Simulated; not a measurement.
# Simulated STM of Au(110)-(3x1)-Na surface alloy, part 3 of 3

What would an STM show on Au(110)-(3x1)-Na surface alloy at several biases?

Plane-wave DFT, r2SCAN, built-in PAW (the session's first sound run).

So far, work function, upper face (eV): step 2 (relaxation) 3.54.

## (3) Images and spectra (continued)

Level of this step: plane-wave DFT, r2SCAN, built-in PAW; Tersoff-Hamann images.

Band density in the cb plane at fractional x = 0.000, with atoms of Au and Na within 0.2 Å of it.

Ten steps, logarithmic in the rise over the least value, from '0' (0.00 Å⁻³) to '9' (0.10 Å⁻³), each cell a mean:
```
24676897634679987435788666431000000000000000
23566775433567876434676665421000000000000000
23455665433445554334566554321000000000000000
13455554433344444333455544321000000000000000
13455655433345554433444433211000000000000000
23456775433457775433332222110000000000000000
23566886533468986543322421110000000000000000
24566997533568997543313531110000000000000000
23566886433467986543322321110000000000000000
23456775433456775433332222210000000000000000
13455555433344554433444433211000000000000000
13455554433344444334455544321000000000000000
23455665433456654334566554321000000000000000
24566886433568876434676665421000000000000000
24677997634689987436798676431000000000000000
24677997634789987436898776421000000000000000
24566886433578865424577665421000000000000000
23455665433456654323455554321000000000000000
13455554432344443323344544311000000000000000
23455554432344444323345544321000000000000000
23456675433466654323466554321000000000000000
24566886533678866434687665421000000000000000
24677998634789987436898776421000000000000000
```
Columns run along c (16.0 Å, from fractional 0.28 to 0.96 of the cell), rows up along b (8.7 Å). Atoms in or near the plane, at fractional coordinates: Au at (0.36, 0.00), Au at (0.36, 0.33), Au at (0.36, 0.67), Au at (0.48, 0.00), Au at (0.48, 0.34), Au at (0.49, 0.67), Au at (0.60, 0.00), Au at (0.60, 0.33), Na at (0.63, 0.67).

Band density in the cb plane at fractional x = 0.000, with atoms of Au and Na within 0.2 Å of it.

Values in Å⁻³, 12 rows by 16 columns, each cell a mean:
```
0.02 0.10 0.24 0.02 0.14 0.20 0.02 0.12 0.08 0.03 0.00 0.00 0.00 0.00 0.00 0.00
0.01 0.03 0.04 0.01 0.02 0.03 0.01 0.02 0.03 0.01 0.00 0.00 0.00 0.00 0.00 0.00
0.01 0.04 0.07 0.01 0.02 0.05 0.01 0.01 0.01 0.00 0.00 0.00 0.00 0.00 0.00 0.00
0.01 0.08 0.24 0.02 0.07 0.22 0.03 0.01 0.01 0.00 0.00 0.00 0.00 0.00 0.00 0.00
0.01 0.07 0.20 0.01 0.06 0.18 0.02 0.01 0.01 0.00 0.00 0.00 0.00 0.00 0.00 0.00
0.01 0.03 0.04 0.01 0.02 0.03 0.01 0.01 0.01 0.01 0.00 0.00 0.00 0.00 0.00 0.00
0.01 0.04 0.08 0.01 0.04 0.06 0.01 0.03 0.04 0.02 0.00 0.00 0.00 0.00 0.00 0.00
0.02 0.14 0.29 0.03 0.20 0.27 0.03 0.16 0.12 0.03 0.00 0.00 0.00 0.00 0.00 0.00
0.02 0.10 0.24 0.02 0.14 0.18 0.02 0.10 0.11 0.03 0.00 0.00 0.00 0.00 0.00 0.00
0.01 0.03 0.04 0.01 0.02 0.02 0.01 0.01 0.02 0.01 0.00 0.00 0.00 0.00 0.00 0.00
0.01 0.04 0.08 0.01 0.04 0.05 0.01 0.02 0.04 0.01 0.00 0.00 0.00 0.00 0.00 0.00
0.02 0.14 0.29 0.03 0.20 0.25 0.02 0.16 0.14 0.03 0.00 0.00 0.00 0.00 0.00 0.00
```
Columns run along c (16.0 Å, from fractional 0.28 to 0.96 of the cell), rows up along b (8.7 Å). Atoms in or near the plane, at fractional coordinates: Au at (0.36, 0.00), Au at (0.36, 0.33), Au at (0.36, 0.67), Au at (0.48, 0.00), Au at (0.48, 0.34), Au at (0.49, 0.67), Au at (0.60, 0.00), Au at (0.60, 0.33), Na at (0.63, 0.67).

By hand: a state at energy E under a flat barrier decays with κ = 0.512 √(barrier in eV) Å⁻¹. For the window at +0.3 V the mean barrier is 3.53 − (+0.15) = 3.38 eV, so κ = 0.94 Å⁻¹ for states at the zone centre; the fit gives 1.13 Å⁻¹. It is larger, as for states with momentum along the surface, which decay faster.

Over the biases and setpoints the corrugation runs from 0.27 to 0.84 Å.

## (4) A changed input

A run with a changed input: it repeats the earlier run that gave the images with kpoints.mp_grid.grid from [14, 8, 1] to [4, 2, 1]; its output block differs too.

File input.yaml:

```yaml
crystal:
  lattice:
    - [4.08, 0.0, 0.0]
    - [0.0, 8.6549870017, 0.0]
    - [0.0, 0.0, 23.5499913345]
  atoms:
    - { symbol: Au, position: [0.0, 1.7e-09, 0.3609343154] }
    - { symbol: Au, position: [0.0, 0.3333333317, 0.3609343154] }
    - { symbol: Au, position: [0.0, 0.6666666667, 0.3609343154] }
    - { symbol: Au, position: [0.5, 0.1666666667, 0.4221868999] }
    - { symbol: Au, position: [0.5, 0.5000000017, 0.4221868999] }
    - { symbol: Au, position: [0.5, 0.8333333317, 0.4221868999] }
    - { symbol: Au, position: [0.0, -0.002441821, 0.4830258598] }
    - { symbol: Au, position: [0.0, 0.3357751544, 0.4830258598] }
    - { symbol: Au, position: [0.0, 0.6666666667, 0.4918740865] }
    - { symbol: Au, position: [0.5, 0.1666666667, 0.5488996043] }
    - { symbol: Au, position: [0.5, 0.504778031, 0.5546001493] }
    - { symbol: Au, position: [0.5, 0.8285553023, 0.5546001493] }
    - { symbol: Au, position: [0.0, 0.0026923112, 0.6033673129] }
    - { symbol: Au, position: [0.0, 0.3306410221, 0.6033673129] }
    - { symbol: Na, position: [0.0, 0.6666666667, 0.6306716185] }
kpoints:
  mp_grid: { grid: [4, 2, 1] }
hamiltonian:
  xc: r2scan
scf:
  occupations: { method: fermi_dirac, width: 0.05 }
  convergence: { dr2_threshold: 1.0e-09 }
  n_extra_bands: 30
efield:
  axis: 3
  dipole_correction: true
  ramp_position: 0.97
  ramp_width: 0.06
output:
  band_densities: [{ e_range: [-1.0, 0] }, { e_range: [0, 1.0] }]
  write_potential: true
  write_density: true
  volumetric_format: npy
```

The run is started by

```console
$ dft run input.yaml --threads 4 --pin off --max-ram 12288MiB --backend cpu --events-out ev --progress --plain --runs-dir out
```

Numbers of over 12 decimals in the logs are rounded to 6 here.

Output:

```text
[...]
Crystal: 15 atoms, lattice volume = 831.605 Å³
Basis set: ecut = 500 eV, 21201 PW (Γ), exchange–correlation on 120×256×720 points (64 copies of the dense FFT grid, shifted against one another)
Bands: 168, of which v1, the nominal top of the filled ones, is band 138 counted from 1 (137 counted from 0)
Symmetry: 4 space group operations
[...]
k-points: 6 of 8
[...]
SCF iter   1: F=—  HF=-185774.403986 eV  |F-HF|=—  |Δ(HF+E_count)|=         —  Δρ=8.18e-3  dr2=9.49e-1  dr2_τ=5.70e-2  ethr=1.77e-3  p=0.190 e·Å  D=4.14e-2 V/Å  ΔV_dip=-0.98 eV  dr2_dipole=1.67e-1  V_vac-E_F(+/−)=3.75/4.72 eV  ⟨swp⟩=6.8  Hψ=4058  notcnv=0  defer=49
[...]
SCF iter  14: F=-185774.339156 eV  HF=-185774.339156 eV  |F-HF|=4.37e-10  |Δ(HF+E_count)|=  2.33e-10  Δρ=5.52e-8  dr2=5.08e-10  dr2_τ=3.12e-12  ethr=1.00e-12  p=0.277 e·Å  D=6.04e-2 V/Å  ΔV_dip=-1.42 eV  dr2_dipole=1.93e-10  V_vac-E_F(+/−)=3.52/4.94 eV  ⟨swp⟩=5.0  Hψ=2557  notcnv=0
SCF 1 converged in 14 iterations: F = -185774.339156 eV  dr2 = 5.08e-10
[...]
SCF converged after 14 iterations
[...]
Free energy (F): -185774.339156 eV
[...]
Internal energy: -185774.310623 eV  (E = F + TS)
E sigma→0 (E₀):  -185774.324890 eV
Entropy (-TS):   -0.028533 eV (-1.902 meV/atom)
Fermi energy:    3.024367 eV
Dipole field:    D = 0.060353 V/Å  (p = 0.277369 e·Å, saw-weighted, corrected)
Work function:   Φ+ = 3.5230 eV   Φ− = 4.9443 eV
[...]
--- Band table (eV; the first three rows and the last of 6) ---
  k-point 0: bands = [... 134 lower, 1.1699, 1.2919, 1.4751, 2.8557, 2.9965, 3.5459, 5.5447, 5.8056, ... 26 higher]
  k-point 1: bands = [... 134 lower, 1.7217, 1.7479, 2.9296, 3.0324, 3.5851, 3.9754, 4.0657, 4.3318, ... 26 higher]
  k-point 2: bands = [... 134 lower, 1.5490, 1.7333, 2.0264, 2.6173, 3.8614, 3.9467, 4.3331, 4.9097, ... 26 higher]
  k-point 5: bands = [... 134 lower, 2.0327, 2.1739, 2.3489, 2.7511, 3.6930, 3.8099, 3.9227, 4.3032, ... 26 higher]
--- Band densities, each state counted as filled ---
  window                                       electrons  max residual (eV)  cut levels
  e_range: [-1, 0]                              4.500000             7.3e-7           0
  e_range: [0, 1]                               6.000000             1.2e-4           0
```

Wall time 39 s (4 threads of AMD EPYC 9R14 (Zen 4), shared host); peak memory 4 GiB; 2.4 min of CPU time.

```
                                    quantity  this run  earlier run  difference
              work function, upper face (eV)     3.523        3.534      -0.011
              work function, lower face (eV)     4.944        4.967      -0.022
               dipole along the normal (e·Å)    0.2774       0.2796     -0.0022
                decay constant at -1 V (Å⁻¹)     1.147        1.156     -0.0089
corrugation at -1 V, setpoint from 3.5 Å (Å)    0.2780       0.3309      -0.053
                decay constant at +1 V (Å⁻¹)    0.9175       0.8872       0.030
corrugation at +1 V, setpoint from 3.5 Å (Å)    0.4824       0.5129      -0.030
```

What moves beyond 0.01 in its unit (for the dipole 0.5 % and 5e-5 e·Å, for corrugations under 0.1 Å a tenth of their size): corrugation at -1 V, setpoint from 3.5 Å (-0.0529 Å), corrugation at +1 V, setpoint from 3.5 Å (-0.0305 Å), decay constant at +1 V (+0.0303 Å⁻¹), work function, lower face (-0.0224 eV) and dipole along the normal (-0.00223 e·Å), among others.

The change shows in the results, which are not taken further.

## (5) Varying the input

Another changed input: it repeats the earlier run that gave the images with scf.occupations.method from fermi_dirac to gaussian and scf.occupations.width from 0.05 to 0.005; its output block differs too.

Edit input.yaml of step 4 so:

```diff
@@ -22,3 +22,3 @@
 kpoints:
-  mp_grid: { grid: [4, 2, 1] }
+  mp_grid: { grid: [14, 8, 1] }
 hamiltonian:
@@ -26,3 +26,3 @@
 scf:
-  occupations: { method: fermi_dirac, width: 0.05 }
+  occupations: { method: gaussian, width: 0.005 }
   convergence: { dr2_threshold: 1.0e-09 }
```

Output:

```text
[...]
Crystal: 15 atoms, lattice volume = 831.605 Å³
Basis set: ecut = 500 eV, 21201 PW (Γ), exchange–correlation on 120×256×720 points (64 copies of the dense FFT grid, shifted against one another)
Bands: 168, of which v1, the nominal top of the filled ones, is band 138 counted from 1 (137 counted from 0)
Symmetry: 4 space group operations
[...]
k-points: 40 of 112
[...]
SCF iter   1: F=—  HF=-185774.417566 eV  |F-HF|=—  |Δ(HF+E_count)|=         —  Δρ=8.12e-3  dr2=1.04e0  dr2_τ=5.52e-2  ethr=1.77e-3  p=0.190 e·Å  D=4.14e-2 V/Å  ΔV_dip=-0.98 eV  dr2_dipole=2.11e-1  V_vac-E_F(+/−)=3.83/4.80 eV  ⟨swp⟩=7.5  Hψ=27798  notcnv=0  defer=252
[...]
SCF iter  19: F=-185774.341652 eV  HF=-185774.341652 eV  |F-HF|=2.91e-10  |Δ(HF+E_count)|=  1.16e-10  Δρ=5.17e-8  dr2=1.76e-10  dr2_τ=2.57e-12  ethr=1.00e-12  p=0.279 e·Å  D=6.08e-2 V/Å  ΔV_dip=-1.43 eV  dr2_dipole=8.81e-13  V_vac-E_F(+/−)=3.54/4.97 eV  ⟨swp⟩=6.2  Hψ=14848  notcnv=0
SCF 1 converged in 19 iterations: F = -185774.341652 eV  dr2 = 1.76e-10
[...]
SCF converged after 19 iterations
[...]
Free energy (F): -185774.341652 eV
[...]
Internal energy: -185774.341491 eV  (E = F + TS)
E sigma→0 (E₀):  -185774.341572 eV
Entropy (-TS):   -0.000161 eV (-0.011 meV/atom)
Fermi energy:    2.990439 eV
Dipole field:    D = 0.060777 V/Å  (p = 0.279318 e·Å, saw-weighted, corrected)
Work function:   Φ+ = 3.5391 eV   Φ− = 4.9704 eV
[...]
--- Band table (eV; the first three rows and the last of 40) ---
  k-point 0: bands = [... 134 lower, 1.1813, 1.3046, 1.4850, 2.8722, 3.0111, 3.5643, 5.5622, 5.8089, ... 26 higher]
  k-point 1: bands = [... 134 lower, 1.2414, 1.2737, 1.5265, 2.5493, 3.3949, 3.6405, 5.2451, 5.5899, ... 26 higher]
  k-point 2: bands = [... 134 lower, 1.4591, 1.6829, 1.9620, 2.2991, 3.6555, 4.0435, 4.6853, 4.9646, ... 26 higher]
  k-point 39: bands = [... 134 lower, 2.0569, 2.1944, 2.3777, 2.7706, 3.7136, 3.8419, 3.9396, 4.3129, ... 26 higher]
--- Band densities, each state counted as filled ---
  window                                       electrons  max residual (eV)  cut levels
  e_range: [-1, 0]                              3.892857             1.4e-6           0
  e_range: [0, 1]                               4.571429             4.4e-4           0
```

Elapsed: 5.2 min, on 4 threads; peak memory 9.4 GiB.

Numbers from this step:

```yaml
energy_at_zero_smearing: -185774.3416 eV
work_function_upper_face: 3.539 eV
work_function_lower_face: 4.970 eV
dipole_along_the_normal: 0.2793 e·Å
decay_constant_at_minus_1_v: 1.157 Å⁻¹
decay_constant_at_plus_1_v: 0.8879 Å⁻¹
step_between_the_vacuum_levels: -1.431 eV
```

Tip height over the top atom over a1 and a2. Constant current at the density 1.545e-05 e/Å^3, sample bias -1 V.

Values in Å, 12 rows by 16 columns, each cell a mean:
```
3.60 3.60 3.58 3.56 3.54 3.51 3.49 3.48 3.47 3.48 3.50 3.52 3.55 3.57 3.59 3.60
3.61 3.60 3.59 3.57 3.55 3.53 3.52 3.50 3.50 3.51 3.52 3.54 3.56 3.58 3.60 3.61
3.55 3.55 3.54 3.53 3.52 3.50 3.49 3.49 3.49 3.49 3.50 3.51 3.52 3.54 3.55 3.55
3.50 3.49 3.49 3.48 3.47 3.47 3.46 3.46 3.46 3.46 3.46 3.47 3.48 3.49 3.49 3.49
3.50 3.49 3.49 3.48 3.48 3.47 3.46 3.46 3.46 3.46 3.46 3.47 3.48 3.49 3.49 3.50
3.56 3.55 3.55 3.53 3.52 3.51 3.50 3.49 3.49 3.49 3.50 3.51 3.53 3.54 3.55 3.56
3.61 3.61 3.59 3.58 3.56 3.53 3.52 3.51 3.50 3.51 3.52 3.54 3.57 3.58 3.60 3.61
3.60 3.59 3.58 3.56 3.53 3.51 3.48 3.47 3.46 3.47 3.49 3.52 3.54 3.57 3.58 3.60
3.53 3.52 3.50 3.48 3.45 3.42 3.40 3.38 3.38 3.39 3.41 3.44 3.47 3.49 3.51 3.52
3.46 3.45 3.44 3.41 3.38 3.35 3.32 3.31 3.30 3.31 3.34 3.37 3.40 3.42 3.45 3.46
3.48 3.47 3.46 3.43 3.40 3.37 3.35 3.33 3.32 3.34 3.36 3.39 3.42 3.44 3.47 3.48
3.56 3.56 3.54 3.52 3.49 3.46 3.44 3.42 3.42 3.43 3.45 3.47 3.50 3.53 3.55 3.56
```
Columns: a1 from 0 to 0.967; rows upwards: a2 from 0 to 0.984.

Tip height over the top atom over a1 and a2. Constant current at the density 8.712e-05 e/Å^3, sample bias +1 V.

Values in Å, 12 rows by 16 columns, each cell a mean:
```
3.55 3.54 3.52 3.50 3.46 3.43 3.40 3.38 3.38 3.39 3.41 3.45 3.48 3.51 3.53 3.54
3.61 3.60 3.59 3.57 3.54 3.52 3.50 3.48 3.48 3.49 3.51 3.53 3.55 3.58 3.59 3.61
3.64 3.64 3.63 3.61 3.59 3.58 3.56 3.55 3.55 3.55 3.57 3.58 3.60 3.62 3.63 3.64
3.65 3.65 3.64 3.63 3.62 3.60 3.59 3.59 3.58 3.59 3.60 3.61 3.62 3.64 3.65 3.65
3.65 3.65 3.64 3.63 3.62 3.60 3.59 3.58 3.58 3.59 3.60 3.61 3.62 3.64 3.65 3.65
3.64 3.64 3.63 3.61 3.59 3.57 3.56 3.55 3.55 3.55 3.57 3.58 3.60 3.62 3.63 3.64
3.60 3.60 3.58 3.56 3.54 3.51 3.49 3.48 3.47 3.48 3.50 3.52 3.55 3.57 3.59 3.60
3.54 3.53 3.51 3.49 3.45 3.42 3.39 3.37 3.37 3.38 3.40 3.44 3.47 3.50 3.52 3.54
3.46 3.45 3.43 3.39 3.36 3.31 3.28 3.25 3.24 3.26 3.29 3.33 3.37 3.41 3.44 3.45
3.40 3.39 3.36 3.33 3.29 3.24 3.20 3.17 3.16 3.18 3.22 3.26 3.31 3.35 3.38 3.39
3.41 3.40 3.38 3.35 3.31 3.26 3.22 3.19 3.18 3.20 3.24 3.28 3.33 3.36 3.39 3.41
3.49 3.48 3.46 3.43 3.40 3.36 3.32 3.30 3.29 3.31 3.34 3.38 3.41 3.45 3.47 3.49
```
Columns: a1 from 0 to 0.967; rows upwards: a2 from 0 to 0.984.

```
                                    quantity  this run  earlier run  difference
              work function, upper face (eV)     3.539        3.534      0.0051
              work function, lower face (eV)     4.970        4.967      0.0037
               dipole along the normal (e·Å)    0.2793       0.2796     -2.8e-4
                decay constant at -1 V (Å⁻¹)     1.157        1.156      5.0e-4
corrugation at -1 V, setpoint from 3.5 Å (Å)    0.3297       0.3309     -0.0012
                decay constant at +1 V (Å⁻¹)    0.8879       0.8872      6.8e-4
corrugation at +1 V, setpoint from 3.5 Å (Å)    0.5111       0.5129     -0.0018
```

Nothing in the table moves by 0.01 in its unit (for the dipole 0.5 % and 5e-5 e·Å). The run took 19 SCF cycles against 14.

## (6) What came out

```
work function                                                         : 3.53 eV
filled states, sample bias -0.3 V, setpoint the mean density at 3.5 Å : corrugation 0.38 Å, highest over Au
filled states, sample bias -1 V, setpoint the mean density at 3.5 Å   : corrugation 0.33 Å, highest 0.8 Å off the nearest upper atom (Au)
filled states, sample bias -2 V, setpoint the mean density at 3.5 Å   : corrugation 0.27 Å, highest over Au
empty states, sample bias +0.3 V, setpoint the mean density at 3.5 Å  : corrugation 0.38 Å, highest 0.7 Å off the nearest upper atom (Au)
empty states, sample bias +1 V, setpoint the mean density at 3.5 Å    : corrugation 0.51 Å, highest over Na
empty states, sample bias +2 V, setpoint the mean density at 3.5 Å    : corrugation 0.84 Å, highest over Na
```

What this shows: The bright spots lie over Au or, by bias and height, over a point to the side of Au in the filled states and over a point to the side of Au or, by bias and height, over Na in the empty states, with corrugations from 0.27 to 0.84 Å. Between 3 and 5 Å the density falls as exp(−2κz) with κ from 0.84 to 1.16 Å⁻¹, so the current drops by a factor of 5.4 to 10 per ångström. The Tersoff-Hamann model takes an s-wave tip and leaves out forces between tip and sample. The in-plane cell was held at the value typed in, not relaxed. Spin-orbit coupling is left out, which matters for the bands of elements this heavy.

[Logs are printed without paths, hosts, clocks, repeated set-up lines and the standing remarks that a program may print on its own settings, such as how far it seeks lower states.]

[Hosts, paths, dates, database ids (printed as entryN), source tags and the programs' standing remarks are cut or masked in the printed files.]
